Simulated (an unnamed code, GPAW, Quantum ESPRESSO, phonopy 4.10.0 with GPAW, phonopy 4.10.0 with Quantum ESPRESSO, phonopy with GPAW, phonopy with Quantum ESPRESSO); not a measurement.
# LiTa (Pm-3m): modes at Γ in several programs

Wanted: relaxed cell and Γ modes of LiTa (Pm-3m), from more than one program.

Calculated with Quantum ESPRESSO 7.5; DFT PBEsol, scalar-relativistic, plane waves, PseudoDojo norm-conserving pseudopotentials (first level).

Most raw output is cut from this account.

The structure was built from a prototype and need not be the compound's stable phase.

## Step 1: Starting point

The structure is cubic, space group Pm-3m (No. 221). Conventional cell: a = 3.334 Å, b = 3.334 Å, c = 3.334 Å, α = 90.00°, β = 90.00°, γ = 90.00°. Nearest to Li lie 8 Ta at 2.89 Å. Ta has 8 Li at 2.89 Å nearest. Farther neighbours are not listed.

## Step 2: A probe with smearing

A cheap run with smearing and empty bands tells whether the crystal has a gap, which sets the smearing width and the k meshes later on.

This step: DFT PBEsol, scalar-relativistic, plane waves, PAW; PAW set soft_1 (unnamed code).

File input.yaml:

```yaml
crystal:
  lattice:
    - [3.33372218, 0.0, 0.0]
    - [0.0, 3.33372218, 0.0]
    - [0.0, 0.0, 3.33372218]
  atoms:
    - { symbol: Li, position: [0.0, 0.0, 0.0] }
    - { symbol: Ta, position: [0.5, 0.5, 0.5] }
kpoints:
  mp_grid: { grid: [6, 6, 6] }
hamiltonian:
  xc: pbesol
  pseudopotentials: { kind: paw, paw: { folder: soft_1 }, xc_functional: pbe }
scf:
  occupations: { method: gaussian, width: 0.1 }
output:
  forces: true
  stress: true
  eigenvalues: true
```

Command:

```
dft run input.yaml --threads 4 --pin off --max-ram 9216MiB --backend cpu --events-out ev --progress --plain --runs-dir out
```

Elapsed: 0.4 s, on 4 threads of Arm Neoverse V2, shared host; peak memory 0.27 GiB.

Worked out from the results:

```yaml
pressure: -16.82 GPa
volume_per_atom: 18.53 Å³
gap_on_the_k_mesh: 0 eV
```

No gap opens on this mesh, so smearing is kept; the start stands at -17 GPa.

## Step 3: Relaxing the cell, Quantum ESPRESSO PBEsol

A level has its own equilibrium cell, which is sought here; levels that aren't relaxed below take the first one's cell. Plane waves with PseudoDojo NC potentials: the basis doesn't move with the atoms and converges with the cutoff.

This step: DFT PBEsol, scalar-relativistic, plane waves, PseudoDojo norm-conserving pseudopotentials (Quantum ESPRESSO 7.5).

File relax.py:

```python
import os
import numpy as np
from ase.io import read, write
from ase.calculators.espresso import Espresso, EspressoProfile
from ase.constraints import FixSymmetry
from ase.optimize import BFGS
from ase.filters import FrechetCellFilter

def calculator(label):
    return Espresso(profile=EspressoProfile(command='mpirun -n 4 pw.x -nk 4', pseudo_dir=os.path.abspath('pseudo')), directory=label,
                    pseudopotentials={'Li': 'Li.upf', 'Ta': 'Ta.upf'}, kpts=(12, 12, 12),
                    input_data=dict(ecutwfc=77.0, ecutrho=308.0, occupations='smearing', smearing='fd', degauss=0.00735, conv_thr=1e-10,
                                    mixing_beta=0.7, electron_maxstep=200, tprnfor=True, tstress=True, disk_io='none'))

atoms = read('POSCAR')
atoms.set_constraint(FixSymmetry(atoms, symprec=1e-3))
atoms.calc = calculator('relax')
opt = BFGS(FrechetCellFilter(atoms), trajectory='relax.traj')
if not opt.run(fmax=0.002, steps=80):
    raise RuntimeError('relaxation not converged')
print('cell', atoms.cell.cellpar().round(4), 'volume per atom', round(atoms.get_volume() / len(atoms), 4))
```

File POSCAR:

```
Li Ta
 1.0000000000000000
     3.3337221800000001    0.0000000000000000    0.0000000000000000
     0.0000000000000000    3.3337221800000001    0.0000000000000000
     0.0000000000000000    0.0000000000000000    3.3337221800000001
 Li  Ta 
   1   1
Direct
  0.0000000000000000  0.0000000000000000  0.0000000000000000
  0.4999999999999999  0.4999999999999999  0.4999999999999999
```

Command:

```
python relax.py
```

The steps of the relaxation:

```tsv
step	energy less that of the first step (eV)	volume (Å³)
1	0.0000	37.05
2	-0.1435	35.58
3	-0.4466	27.34
4	-0.4897	29.58
5	-0.4914	29.20
6	-0.4915	29.18
```

```tsv
conventional cell, symmetrised	before	after	change
a (Å)	3.334	3.079	-7.7 %
b (Å)	3.334	3.079	-7.7 %
c (Å)	3.334	3.079	-7.7 %
volume (Å³/atom)	18.53	14.59	-21.2 %
```

The relaxed structure:

```xyz
2
Lattice="3.0786 0.0000 0.0000 0.0000 3.0786 0.0000 0.0000 0.0000 3.0786" Properties=species:S:1:pos:R:3 pbc="T T T"
Li    0.0000    0.0000    0.0000
Ta    1.5393    1.5393    1.5393
```

Worked out from the results:

```yaml
volume_per_atom: 14.59 Å³
```

The cutoff is raised for this step, since the stress converges more slowly than the forces and a low one would shrink the cell.

## Step 4: Forces on displaced atoms, Quantum ESPRESSO PBEsol (own cell)

At the zone centre all cells move alike, so single atoms of the unit cell are moved, by 0.03 Å along the few directions that symmetry leaves unlike.

File forces.py:

```python
import os
import numpy as np
from ase.io import read, write
from ase.calculators.espresso import Espresso, EspressoProfile
from glob import glob

def calculator(label):
    return Espresso(profile=EspressoProfile(command='mpirun -n 4 pw.x -nk 4', pseudo_dir=os.path.abspath('pseudo')), directory=label,
                    pseudopotentials={'Li': 'Li.upf', 'Ta': 'Ta.upf'}, kpts=(12, 12, 12),
                    input_data=dict(ecutwfc=66.0, ecutrho=264.0, occupations='smearing', smearing='fd', degauss=0.00735, conv_thr=1e-10,
                                    mixing_beta=0.7, electron_maxstep=200, tprnfor=True, tstress=False, disk_io='none'))

forces = []
for name in sorted(glob('POSCAR-*')):
    atoms = read(name, format='vasp')
    atoms.calc = calculator(name.replace('POSCAR', 'disp'))
    forces.append(atoms.get_forces())
    print(name, 'energy', round(atoms.get_potential_energy(), 6), 'eV  largest force', round(float(abs(forces[-1]).max()), 5), 'eV/A', flush=True)
np.save('forces.npy', np.array(forces))
```

File POSCAR:

```
Li Ta
 1.0000000000000000
     3.0786386999999986    0.0000000000000000    0.0000000000000000
     0.0000000000000000    3.0786386999999986    0.0000000000000000
     0.0000000000000000    0.0000000000000000    3.0786386999999986
 Li  Ta 
   1   1
Direct
  0.0000000000000000  0.0000000000000000  0.0000000000000000
  0.5000000000000000  0.5000000000000000  0.5000000000000000
```

File displace.py:

```python
import phonopy
from phonopy.interface.calculator import read_crystal_structure, write_supercells_with_displacements

cell, info = read_crystal_structure('POSCAR', interface_mode='vasp')
ph = phonopy.Phonopy(cell, supercell_matrix=[1, 1, 1], primitive_matrix='P')
ph.generate_displacements(distance=0.03)
write_supercells_with_displacements('vasp', ph.supercell, ph.supercells_with_displacements)
ph.save('phonopy_disp.yaml')
print(len(ph.supercells_with_displacements), 'displaced supercells of', len(ph.supercell), 'atoms')
```

Command:

```
python displace.py
python forces.py
```

The largest force component is 0.18 eV/Å.

## Step 5: Force constants by phonopy, Quantum ESPRESSO PBEsol (own cell)

Forces over shifts give the constants, symmetry fills in the rest, and the drift of the forces is removed so that the acoustic modes vanish at Γ.

File phonons.py:

```python
import numpy as np
import phonopy

ph = phonopy.load('phonopy_disp.yaml', produce_fc=False, is_nac=False)
f = np.load('forces.npy')
ph.forces = f - f.mean(axis=1, keepdims=True)
ph.produce_force_constants()
ph.symmetrize_force_constants()
ph.run_qpoints([[0, 0, 0]])
print('THz', np.round(ph.qpoints.frequencies[0], 3))
ph.set_irreps([0, 0, 0], degeneracy_tolerance=0.05)
ph.show_irreps()
```

Command:

```
python phonons.py
```

Numbers from this step:

```
highest optical zone-centre mode (no LO-TO term) : 494.6 cm⁻¹
lowest optical zone-centre mode                  : 494.6 cm⁻¹
```

No LO-TO term; unit eigenvectors of the mass-weighted matrix. The modes at Γ (shares of kinetic energy by element, %):

```tsv
mode	frequency (cm⁻¹)	symmetry	Li %	Ta %
1	0.0	T1u	4	96
2	0.0	T1u	4	96
3	0.0	T1u	4	96
4	494.6	T1u	96	4
5	494.6	T1u	96	4
6	494.6	T1u	96	4
```

Displacements in mode 5 (494.6 cm⁻¹), the largest set to 1:
```
Li1  0.00  1.00  0.00
Ta2  0.00 -0.04  0.00
```

The lowest optical mode at Γ lies at 495 cm⁻¹.

## Step 6: Forces on displaced atoms, GPAW LDA szp(dzp)

Atomic orbitals (szp(dzp)) on a grid make a smaller and less complete basis than plane waves.

This step: DFT LDA, scalar-relativistic, numerical atomic orbitals (szp(dzp)), GPAW PAW setups (GPAW 26.7.0).

File forces.py:

```python
import os
import numpy as np
from ase.io import read, write
from gpaw import GPAW, FermiDirac
from glob import glob
from ase.parallel import parprint, world

def calculator(label):
    return GPAW(mode='lcao', basis='szp(dzp)', h=0.14, xc='LDA', kpts={'size': (14, 14, 14), 'gamma': True},
                occupations=FermiDirac(0.1), convergence={'density': 1e-7}, maxiter=200, txt=label + '.txt')

forces = []
for name in sorted(glob('POSCAR-*')):
    atoms = read(name, format='vasp')
    atoms.calc = calculator(name.replace('POSCAR', 'disp'))
    forces.append(atoms.get_forces())
    parprint(name, 'energy', round(atoms.get_potential_energy(), 6), 'eV  largest force', round(float(abs(forces[-1]).max()), 5), 'eV/A', flush=True)
if world.rank == 0:
    np.save('forces.npy', np.array(forces))
```

POSCAR is that of step 4.

displace.py is that of step 4.

Command:

```
python displace.py
mpirun -n 4 gpaw python forces.py
```

Numbers from this step:

| Property | Result |
| --- | --- |
| net force left over, by displaced cell | 2.00e-5, 8.50e-4 eV/Å |

The largest force component is 0.18 eV/Å.

## Step 7: Force constants by phonopy, GPAW LDA szp(dzp)

phonons.py is that of step 5.

Command:

```
python phonons.py
```

Numbers from this step:

| Property | Result |
| --- | --- |
| highest optical zone-centre mode (no LO-TO term) | 497.1 cm⁻¹ |
| lowest optical zone-centre mode | 497.1 cm⁻¹ |

No LO-TO term; unit eigenvectors of the mass-weighted matrix. Modes at Γ, with each element's share of the kinetic energy:

```tsv
mode	frequency (cm⁻¹)	symmetry	Li %	Ta %
1	0.0	T1u	4	96
2	0.0	T1u	4	96
3	0.0	T1u	4	96
4	497.1	T1u	96	4
5	497.1	T1u	96	4
6	497.1	T1u	96	4
```

The highest optical mode goes from 494.6 cm⁻¹ in the first level to 497.1 cm⁻¹ in the same cell, which was relaxed with PBEsol and not with LDA.

## Step 8: The two compared: Quantum ESPRESSO PBEsol PseudoDojo 66 (own cell) and GPAW LDA szp(dzp)

Modes are matched by rank at each shared wavevector, so modes of unlike symmetry can be paired where their order differs.

Numbers from this step:

```
root-mean-square difference : 2.44 cm⁻¹
largest difference          : 2.44 cm⁻¹
```

Mode numbers are those of the first run; the acoustic modes at Γ are left out. Frequencies side by side, by row:

```tsv
q (reciprocal lattice)	mode	Quantum ESPRESSO PBEsol PseudoDojo 66 (own cell) (cm⁻¹)	GPAW LDA szp(dzp) (cm⁻¹)
0 0 0	4	494.6	497.1
0 0 0	5	494.6	497.1
0 0 0	6	494.6	497.1
```

The largest difference on the solved modes is 2.4 cm⁻¹, 0.49 % of the first level's highest frequency.

## Step 9: All levels side by side

Results are set side by side.

Optical modes at the zone centre, no LO-TO term. Levels:

```tsv
level	volume (Å³/atom)	highest (cm⁻¹)	median (cm⁻¹)	lowest optical (cm⁻¹)	imaginary modes
Quantum ESPRESSO PBEsol PseudoDojo 66 (own cell)	14.59	494.6	494.6	494.6	0
GPAW LDA szp(dzp)	14.59	497.1	497.1	497.1	0
```

The highest mode spans 494.6 to 497.1 cm⁻¹ over the rows.

## Step 10: Outcome

```yaml
space_group_after_relaxation: Pm-3m
highest_and_lowest_optical_mode_quantum_espresso_pbesol_pseudodojo_66_own_cell: 495 and 495 cm⁻¹
highest_and_lowest_optical_mode_gpaw_lda_szp_dzp: 497 and 497 cm⁻¹
highest_optical_zone_centre_mode_no_lo_to_term_first_level: 494.6 cm⁻¹
```

With Quantum ESPRESSO PBEsol the optical modes of LiTa at the zone centre lie at 495 cm⁻¹, so it is stable at Γ. In the first level's cell, GPAW LDA szp(dzp) misses Quantum ESPRESSO PBEsol PseudoDojo 66 by 0.49 % of its highest frequency (root mean square). The levels ran on unlike k meshes (12×12×12 and 14×14×14), which enters the differences in a metal. Where modes are paired by rank, a crossing of modes can hide larger changes than these shares show. No row of the table has an imaginary mode at the zone centre; other wavevectors were not solved. These are harmonic frequencies at zero temperature: anharmonic shifts and linewidths and thermal expansion are left out. Spin-orbit coupling is left out, which can matter for the heavy elements here. In a metal the frequencies hang on the k mesh and the smearing, most of all near Kohn anomalies. The unnamed code's run uses PAW files made for PBE under another functional. The structure is a hypothetical one, built on a prototype. The electrons are smeared by 0.1 eV in the forces, which acts like an electron temperature; in a metal or semimetal, modes can move by several per cent with it and with the k mesh.

[Host names and launcher messages were left out of these logs when they were recorded.]

[Logs are printed without paths, hosts, clocks, repeated set-up lines and the standing remarks that a program may print on its own settings, such as how far it seeks lower states.]

[Hosts, paths, dates, database ids (printed as entryN), source tags and the programs' standing remarks are cut or masked in the printed files.]
